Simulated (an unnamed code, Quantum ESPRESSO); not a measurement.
**AlN [001], zinc blende: uniaxial strain and lateral response**

The c axis is held at a set length while the cell relaxes sideways. How do the lateral strain and the stress follow? The strained cell has c along the load; unstrained it is a = 3.0952 Å, b = 3.0952 Å, c = 4.3773 Å, α = 90.00°, β = 90.00°, γ = 90.00°, with 4 atoms.

Calculated with the unnamed code, PBEsol, PAW files of the set soft_1, cutoff 600 eV, Fermi–Dirac smearing 0.02 eV, k-mesh 9×9×6, no spin polarisation, no spin-orbit coupling.

Relaxed positions at 0 %:

```
atom       x       y       z
  Al  0.0000  0.0000  0.0000
  Al  0.5000  0.5000  0.5000
   N  0.5000  0.0000  0.7500
   N  0.0000  0.5000  0.2500
```

```csv
ε_c (%),a (Å),c (Å),ε_a (%),"σ (GPa, tension positive)"
−3,3.1297,4.2459,1.116,−4.61
−1,3.1064,4.3335,0.362,−1.68
0,3.0952,4.3773,0.000,0.00
1,3.0844,4.4210,−0.348,1.81
2,3.0740,4.4648,−0.685,3.76
3,3.0640,4.5086,−1.008,5.84
```

**Question.** Fit both responses and give the free strain and the stress at −2 %, a row left out above.

Least squares with y = y0 + y1 ε + y2 ε² (ε in %) gives ε_a = 0.001 + (−0.3542) ε + (0.0059) ε² and σ = 0.00 + (1.742) ε + (0.069) ε² GPa. The linear terms put the ratio of free to applied strain at −0.354 and the Young modulus at 174 GPa.

At −2 % the free strain comes out as 0.733 %. The run itself gives 0.733 %, so the estimate misses by 0.000 %, a rounding's worth.

The stress comes out as −3.21 GPa. The run itself gives −3.21 GPa, so the estimate misses by 0.00 GPa, a rounding's worth.

Along a cube axis ν = C12/(C11 + C12) and Y = (C11 − C12)(C11 + 2C12)/(C11 + C12), so C11 = Y(1 − ν)/[(1 + ν)(1 − 2ν)] = 285 GPa and C12 = 156 GPa.

The positive ε² term means that the crystal stiffens in tension.

The same fit over all rows at other levels or in other programs gives the strain ratio = −0.354 with PBEsol (Quantum ESPRESSO, PseudoDojo) and −0.355 with PBEsol (Quantum ESPRESSO, GBRV).

Measured cost of this study's runs, whether or not they are used above (PBEsol, AlN), on shared hosts:

| program | run | atoms | k-mesh | cutoff | hardware | runs | wall time |
| --- | --- | --- | --- | --- | --- | --- | --- |
| unnamed code | cell relaxation | 2 | 11×11×11 | 600 eV | 4 threads of Arm Neoverse V1 | 1 | 2.3 s |
| unnamed code | cell relaxation and bands | 4 | 9×9×6 | 600 eV | 4 threads of Arm Neoverse V1 | 7 | 7 to 9.8 s each |

[Logs are printed without paths, hosts, clocks, repeated set-up lines and the standing remarks that a program may print on its own settings, such as how far it seeks lower states.]

[This study's Quantum ESPRESSO runs used version 7.5.]
